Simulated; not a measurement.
## Gap series from V(110) / 4.75 Å vacuum / V(110)

Wanted: the decay constant and apparent barrier from a series of gaps about V(110) / 4.75 Å vacuum / V(110).

Calculated with an electronic-structure code; plane-wave DFT, PBE, PAW files; density and current solved under bias between two reservoirs (Landauer), atoms on ideal sites; PAW set soft_1.

Most raw output is cut from this account.

## Step 1: Set-up

The cell holds 24 atoms: 24 V. Cell: a = 2.621 Å, b = 2.621 Å, c = 65.824 Å, α = 90.0°, β = 90.0°, γ = 109.5°. It derives from V. Regions: left lead, 12 atoms (12 V); right lead, 12 atoms (12 V). Vacuum lies along c.

## Step 2: Gap of 4.75 Å

The density is solved on a 8×8 mesh with one point along the slab's normal, since vacuum closes the cell; the transmission takes a finer 18×18 mesh, because tunnelling weighs small parts of the zone. The current is taken at 300 K, and the energy step of 0.036 eV resolves that Fermi function; the density is filled with the wider smearing of 0.1 eV, which the coarser mesh needs. The outer part of each lead acts as a reservoir.

File input.yaml:

```yaml
crystal:
  lattice:
    - [1.513, -2.1397051199, 0.0]
    - [1.513, 2.1397051199, 0.0]
    - [0.0, 0.0, 65.8235126372]
  atoms:
    - { symbol: V, position: [0.0, 0.0, 0.106344978] }
    - { symbol: V, position: [0.5, 0.5, 0.1388516771] }
    - { symbol: V, position: [0.0, 0.0, 0.1713583762] }
    - { symbol: V, position: [0.5, 0.5, 0.2038650753] }
    - { symbol: V, position: [0.0, 0.0, 0.2363717744] }
    - { symbol: V, position: [0.5, 0.5, 0.2688784735] }
    - { symbol: V, position: [0.0, 0.0, 0.3013851726] }
    - { symbol: V, position: [0.5, 0.5, 0.3338918717] }
    - { symbol: V, position: [0.0, 0.0, 0.3663985709] }
    - { symbol: V, position: [0.5, 0.5, 0.39890527] }
    - { symbol: V, position: [0.0, 0.0, 0.4314119691] }
    - { symbol: V, position: [0.5, 0.5, 0.4639186682] }
    - { symbol: V, position: [0.5, 0.5, 0.5360813318] }
    - { symbol: V, position: [0.0, 0.0, 0.5685880309] }
    - { symbol: V, position: [0.5, 0.5, 0.60109473] }
    - { symbol: V, position: [0.0, 0.0, 0.6336014291] }
    - { symbol: V, position: [0.5, 0.5, 0.6661081283] }
    - { symbol: V, position: [0.0, 0.0, 0.6986148274] }
    - { symbol: V, position: [0.5, 0.5, 0.7311215265] }
    - { symbol: V, position: [0.0, 0.0, 0.7636282256] }
    - { symbol: V, position: [0.5, 0.5, 0.7961349247] }
    - { symbol: V, position: [0.0, 0.0, 0.8286416238] }
    - { symbol: V, position: [0.5, 0.5, 0.8611483229] }
    - { symbol: V, position: [0.0, 0.0, 0.893655022] }
kpoints:
  mp_grid: { grid: [8, 8, 1] }
hamiltonian:
  xc: pbe
  pseudopotentials: { kind: paw, paw: { folder: soft_1 } }
scf:
  occupations: { method: fermi_dirac, width: 0.1 }
  max_iter: 80
output:
  current_voltage:
    leads: [[5, 7], [17, 19]]
    bias: [0.6]
    kmesh: [18, 18]
    de: 0.036
    electrode_ends: [11, 12]
  write_potential: true
  write_density: true
  volumetric_format: npy
  elf: true
```

Run with:

```
dft run input.yaml --threads 8 --pin off --max-ram 15360MiB --backend cpu --events-out ev --progress --plain --runs-dir out
```

Wall time 8.8 min (8 threads of Arm Neoverse V1, shared host); peak memory 10 GiB; 61 min of CPU time.

This run has no spin polarisation, although V can carry a moment.

Numbers from this step:

```yaml
free_energy: -69894.6024 eV
energy_at_zero_smearing: -69893.9104 eV
fermi_energy: 11.61 eV
conductance_at_0_v: 3.19e14 S/m²
conductance_at_0_v_per_cell: 0.2666 G₀
current_at_0p6_v: 4.48e-6 A
voltage_drop_at_0p6_v: 0.5522 V
cell_area: 6.475 Å²
i_v_at_the_lowest_positive_bias_per_cell: 0.09640 G₀
```

Cell area 6.475 Å². Current through one cell, I against bias:

```csv
bias (V),"current through one cell, I (μA)"
0.000,0
0.600,4.48
```

Curves for up to five of the biases; the window between the two Fermi levels is ±V/2. Table of transmission per spin, zone mean by energy, zero at the mean Fermi level; read off at these points:

```csv
energy (eV),0 V,0.6 V
-0.576,-,0.126
-0.540,-,0.135
-0.504,-,0.149
-0.468,-,0.150
-0.432,-,0.157
-0.396,-,0.158
-0.360,-,0.149
-0.324,-,0.146
-0.288,0.261,0.142
-0.252,0.309,0.143
-0.216,0.316,0.142
-0.180,0.305,0.153
-0.144,0.303,0.126
-0.108,0.294,0.102
-0.072,0.296,0.0919
-0.036,0.279,0.0810
0.000,0.263,0.0862
0.036,0.253,0.0805
0.072,0.258,0.0785
0.108,0.268,0.0799
0.144,0.237,0.0686
0.180,0.211,0.0727
0.216,0.189,0.0762
0.252,0.187,0.0503
0.288,0.193,0.0576
0.324,-,0.0581
0.360,-,0.0578
0.396,-,0.0606
0.432,-,0.0551
0.468,-,0.0598
0.504,-,0.0730
0.540,-,0.0713
0.576,-,0.0751
```

Open channels of the leads at 0 V, zone mean against energy, zero at the Fermi level:

```csv
energy (eV),channels left,channels right
-0.288,1.84,1.84
-0.252,1.98,1.98
-0.216,2.00,2.00
-0.180,1.95,1.95
-0.144,1.91,1.91
-0.108,1.92,1.92
-0.072,1.78,1.78
-0.036,1.73,1.73
0.000,1.70,1.70
0.036,1.65,1.65
0.072,1.60,1.60
0.108,1.55,1.55
0.144,1.43,1.43
0.180,1.34,1.34
0.216,1.29,1.29
0.252,1.14,1.14
0.288,1.09,1.09
```

Hartree potential energy less that at 0 V, planar mean, 0.6 V against z:

```csv
z (Å),"Hartree potential energy less that at 0 V, planar mean, 0.6 V (eV)"
0.0,-0.00358
2.5,0.150
5.0,0.288
7.5,0.299
10.0,0.298
12.5,0.297
15.0,0.293
17.5,0.286
20.0,0.284
22.5,0.272
25.0,0.273
27.5,0.260
30.0,0.242
32.5,0.0530
35.0,-0.208
37.5,-0.271
40.0,-0.270
42.5,-0.276
45.0,-0.277
47.5,-0.286
50.0,-0.298
52.5,-0.301
55.0,-0.301
57.5,-0.301
60.0,-0.307
62.5,-0.206
65.0,-0.0540
```

Electrostatic potential energy in the ca plane at fractional y = 0.000, with atoms of V within 0.2 Å of it. With pseudopotentials it is smooth inside the atoms' cores, unlike the true potential.

Values in eV, 5 rows by 16 columns, each cell a mean:
```
 12   7 -27  -8  12  12 -19 -19  12  12  -8 -27   7  16  16  16
 10  12  -4   7  11  12   1   2  12  11   7  -4  12  16  16  16
 10  12   8  12  10  12  10  10  12  10  12   8  14  16  16  16
 11  10 -15   2  11  12  -7  -7  12  11   1 -15  11  16  16  16
 13   6 -27 -10  13  12 -22 -21  12  13 -11 -27   5  16  16  16
```
Columns run along c (16.0 Å, from fractional 0.73 to 0.97 of the cell; values clipped at the 3rd and 97th percentile), rows up along a (2.6 Å). Atoms in or near the plane, at fractional coordinates: V at (0.76, 0.00), V at (0.83, 0.00), V at (0.89, 0.00).

Valence density in the ca plane at fractional y = 0.000, with atoms of V within 0.2 Å of it. It is the smooth field of the valence electrons, not physical close to the nuclei.

Ten steps, logarithmic in the rise over the least value, from '0' (0 e/Å³) to '9' (15 e/Å³), each cell a mean:
```
22222589852222222689742222223799731000000000
22222367632222222467522222222467520000000000
22222233322222222233322222222233210000000000
22222222222222222222222222222222110000000000
22222222222222222222222222222222210000000000
22222355422222222355422222222355310000000000
22222478742222222588732222223688620000000000
22222699852222223699842222223799731000000000
```
Columns run along c (16.0 Å, from fractional 0.73 to 0.97 of the cell), rows up along a (2.6 Å). Atoms in or near the plane, at fractional coordinates: V at (0.76, 0.00), V at (0.83, 0.00), V at (0.89, 0.00).

ELF in the ca plane at fractional y = 0.000, with atoms of V within 0.2 Å of it. It is the smooth field of the valence electrons, not physical close to the nuclei.

Ten even steps from '0' (0.00) to '9' (0.71), each cell a mean:
```
65652599943655652699833655653799820010000000
54453368623644552378524544552478511111000000
43455333235543465233236533464333223321000000
43467533357533467533467533466433345431100000
43466422246533466322256533465332234431000000
43454246424543453256325543563356311221000000
54553489833654552599734654652699720110000000
65652699952665652799943666753899930000000000
```
Columns run along c (16.0 Å, from fractional 0.73 to 0.97 of the cell), rows up along a (2.6 Å). Atoms in or near the plane, at fractional coordinates: V at (0.76, 0.00), V at (0.83, 0.00), V at (0.89, 0.00).

I/V at 0.6 V is 0.09640 G0 per cell. The conductance at 0 V is 2.8 times that: the 0 V transmission averaged over ±0.3 eV is 0.26; the step from there to 0.096 is the change of the transmission under bias.

By hand: at 0.6 V the transmission averages 0.0959 per spin between −V/2 and V/2, so I ≈ G0 T V = 7.748×10⁻⁵ S × 0.0959 × 0.6 V = 4.5e-6 A, against 4.5e-6 A from the program's sum.

## Step 3: Gap of 6.5 Å, plane to plane

The electrodes are moved to 6.5 Å; the physical settings stay.

The cell differs from the one that the last finished run ended in (c 65.824 → 67.574 Å).

File input.yaml:

```yaml
crystal:
  lattice:
    - [1.513, -2.1397051199, 0.0]
    - [1.513, 2.1397051199, 0.0]
    - [0.0, 0.0, 67.5735126372]
  atoms:
    - { symbol: V, position: [0.0, 0.0, 0.1035908853] }
    - { symbol: V, position: [0.5, 0.5, 0.135255735] }
    - { symbol: V, position: [0.0, 0.0, 0.1669205847] }
    - { symbol: V, position: [0.5, 0.5, 0.1985854344] }
    - { symbol: V, position: [0.0, 0.0, 0.2302502841] }
    - { symbol: V, position: [0.5, 0.5, 0.2619151337] }
    - { symbol: V, position: [0.0, 0.0, 0.2935799834] }
    - { symbol: V, position: [0.5, 0.5, 0.3252448331] }
    - { symbol: V, position: [0.0, 0.0, 0.3569096828] }
    - { symbol: V, position: [0.5, 0.5, 0.3885745324] }
    - { symbol: V, position: [0.0, 0.0, 0.4202393821] }
    - { symbol: V, position: [0.5, 0.5, 0.4519042318] }
    - { symbol: V, position: [0.5, 0.5, 0.5480957682] }
    - { symbol: V, position: [0.0, 0.0, 0.5797606179] }
    - { symbol: V, position: [0.5, 0.5, 0.6114254676] }
    - { symbol: V, position: [0.0, 0.0, 0.6430903172] }
    - { symbol: V, position: [0.5, 0.5, 0.6747551669] }
    - { symbol: V, position: [0.0, 0.0, 0.7064200166] }
    - { symbol: V, position: [0.5, 0.5, 0.7380848663] }
    - { symbol: V, position: [0.0, 0.0, 0.7697497159] }
    - { symbol: V, position: [0.5, 0.5, 0.8014145656] }
    - { symbol: V, position: [0.0, 0.0, 0.8330794153] }
    - { symbol: V, position: [0.5, 0.5, 0.864744265] }
    - { symbol: V, position: [0.0, 0.0, 0.8964091147] }
kpoints:
  mp_grid: { grid: [8, 8, 1] }
hamiltonian:
  xc: pbe
  pseudopotentials: { kind: paw, paw: { folder: soft_1 } }
scf:
  occupations: { method: fermi_dirac, width: 0.1 }
  max_iter: 80
output:
  current_voltage:
    leads: [[5, 7], [17, 19]]
    bias: [0.6]
    kmesh: [18, 18]
    de: 0.036
    electrode_ends: [11, 12]
  write_potential: true
  write_density: true
  volumetric_format: npy
```

Elapsed: 10 min, on 8 threads; peak memory 10 GiB.

This step gave:

| Item | Value |
| --- | --- |
| free energy | -69894.4615 eV |
| energy at zero smearing | -69893.7683 eV |
| Fermi energy | 11.19 eV |
| conductance at 0 V | 5.75e13 S/m² |
| conductance at 0 V per cell | 0.04809 G₀ |
| current at 0.6 V | 6.11e-7 A |
| voltage drop at 0.6 V | 0.5915 V |
| I/V at the lowest positive bias, per cell | 0.01314 G₀ |

Cell area 6.475 Å². Current through one cell, I against bias:

```csv
bias (V),"current through one cell, I (μA)"
0.000,0
0.600,0.611
```

I/V at 0.6 V is 0.01314 G0 per cell, against 0.09640 at 4.75 Å. The conductance at 0 V is 3.7 times that: the 0 V transmission averaged over ±0.3 eV is 0.046; the step from there to 0.013 is the change of the transmission under bias.

## Step 4: The sweep at 3.25 Å, gap 3.25 A, plane to plane

The electrodes are moved to 3.25 Å; the physical settings stay.

The cell differs from the one that the last finished run ended in (c 67.574 → 64.324 Å).

input.yaml, the sections that differ from step 3:

```yaml
crystal:
  lattice:
    - [1.513, -2.1397051199, 0.0]
    - [1.513, 2.1397051199, 0.0]
    - [0.0, 0.0, 64.3235126372]
  atoms:
    - { symbol: V, position: [0.0, 0.0, 0.1088249026] }
    - { symbol: V, position: [0.5, 0.5, 0.1420896457] }
    - { symbol: V, position: [0.0, 0.0, 0.1753543887] }
    - { symbol: V, position: [0.5, 0.5, 0.2086191318] }
    - { symbol: V, position: [0.0, 0.0, 0.2418838748] }
    - { symbol: V, position: [0.5, 0.5, 0.2751486179] }
    - { symbol: V, position: [0.0, 0.0, 0.3084133609] }
    - { symbol: V, position: [0.5, 0.5, 0.341678104] }
    - { symbol: V, position: [0.0, 0.0, 0.374942847] }
    - { symbol: V, position: [0.5, 0.5, 0.4082075901] }
    - { symbol: V, position: [0.0, 0.0, 0.4414723331] }
    - { symbol: V, position: [0.5, 0.5, 0.4747370762] }
    - { symbol: V, position: [0.5, 0.5, 0.5252629238] }
    - { symbol: V, position: [0.0, 0.0, 0.5585276669] }
    - { symbol: V, position: [0.5, 0.5, 0.5917924099] }
    - { symbol: V, position: [0.0, 0.0, 0.625057153] }
    - { symbol: V, position: [0.5, 0.5, 0.658321896] }
    - { symbol: V, position: [0.0, 0.0, 0.6915866391] }
    - { symbol: V, position: [0.5, 0.5, 0.7248513821] }
    - { symbol: V, position: [0.0, 0.0, 0.7581161252] }
    - { symbol: V, position: [0.5, 0.5, 0.7913808682] }
    - { symbol: V, position: [0.0, 0.0, 0.8246456113] }
    - { symbol: V, position: [0.5, 0.5, 0.8579103543] }
    - { symbol: V, position: [0.0, 0.0, 0.8911750974] }
# kpoints, hamiltonian, scf, output: as in step 3
```

Elapsed: 9.4 min, on 8 threads; peak memory 9.6 GiB.

This step gave:

| Quantity | Value |
| --- | --- |
| free energy | -69895.3677 eV |
| energy at zero smearing | -69894.6921 eV |
| Fermi energy | 11.98 eV |
| conductance at 0 V | 5.63e14 S/m² |
| conductance at 0 V per cell | 0.4705 G₀ |
| current at 0.6 V | 1.52e-5 A |
| voltage drop at 0.6 V | 0.4826 V |
| I/V at the lowest positive bias, per cell | 0.3270 G₀ |

Cell area 6.475 Å². Table of current through one cell, I by bias:

```csv
bias (V),"current through one cell, I (μA)"
0.000,0
0.600,15.2
```

I/V at 0.6 V is 0.3270 G0 per cell, against 0.01314 at 6.5 Å. The conductance at 0 V is 1.4 times that: the 0 V transmission averaged over ±0.3 eV is 0.47; the step from there to 0.33 is the change of the transmission under bias.

By hand for the two widest gaps: β = ln(0.0964/0.0131) / (6.5 − 4.75) Å = 1.14 Å⁻¹, and ħ²β²/8m = 0.9525 eV Å² × β² = 1.23 eV.

## Step 5: The ladder

Times are for 8 threads of Arm Neoverse V1, shared host. The runs compared:

```csv
no.,"gap (A, plane to plane)","I/V at the lowest positive bias, per cell (G₀)",current at 0.6 V (A),time,memory (GiB)
1,3.25,0.3270,1.52e-5,9.4 min,9.6
2,4.75,0.09640,4.48e-6,8.8 min,10
3,6.5,0.01314,6.11e-7,10 min,10.0
```

The runs together. Table of transmission per spin at 0 V, zone mean by energy, zero at the Fermi level:

```csv
energy (eV),3.25,4.75,6.5
-0.288,0.504,0.261,0.0727
-0.252,0.547,0.309,0.0621
-0.216,0.535,0.316,0.0603
-0.180,0.522,0.305,0.0617
-0.144,0.502,0.303,0.0495
-0.108,0.489,0.294,0.0430
-0.072,0.491,0.296,0.0519
-0.036,0.477,0.279,0.0462
0.000,0.465,0.263,0.0507
0.036,0.455,0.253,0.0422
0.072,0.469,0.258,0.0385
0.108,0.454,0.268,0.0386
0.144,0.439,0.237,0.0387
0.180,0.421,0.211,0.0262
0.216,0.405,0.189,0.0264
0.252,0.395,0.187,0.0278
0.288,0.393,0.193,0.0420
```

## Step 6: Summary of results

```yaml
i_v_at_0p6_v_gap_3p25_a: 0.3270 G0 per cell
i_v_at_0p6_v_gap_4p75_a: 0.09640 G0 per cell
i_v_at_0p6_v_gap_6p5_a: 0.01314 G0 per cell
decay_constant_beta_over_all_gaps: 0.993 Å⁻¹
decay_constant_beta_between_the_two_widest_gaps: 1.14 Å⁻¹
apparent_barrier_2beta_2_8m_from_the_widest_gaps: 1.23 eV
```

In words: Between the two widest gaps the current (at 0.6 V) falls by a factor of 3.1 per ångström (β = 1.1 Å⁻¹), an apparent barrier of 1.2 eV. The gaps are counted from plane to plane of nuclei. Over all gaps β is 0.99 Å⁻¹, lower, since the current saturates towards contact (0.33 G0 per cell at 3.25 Å). That is far under a work function; overlap of the surface potentials can't be assumed to explain it, and resonant states of the two faces may carry the current. The conductance at 0 V is 1.4 times I/V at 3.25 Å, 2.8 times I/V at 4.75 Å and 3.7 times I/V at 6.5 Å. At 6.5 Å the 0 V transmission averaged over ±0.3 eV is 0.046; the step from there to 0.013 is the change of the transmission under bias. The decay is taken from the current. At 0.6 V the share of the bias that falls between the cuts in the two leads rises from 80 % at 3.25 Å to 98.6 % at 6.5 Å. On every other k-point the current at 6.5 Å differs by up to 13 % (at 0.6 V), so the mesh isn't converged.

[Logs are printed without paths, hosts, clocks, repeated set-up lines and the standing remarks that a program may print on its own settings, such as how far it seeks lower states.]

[Hosts, paths, dates, database ids (printed as entryN), source tags and the programs' standing remarks are cut or masked in the printed files.]
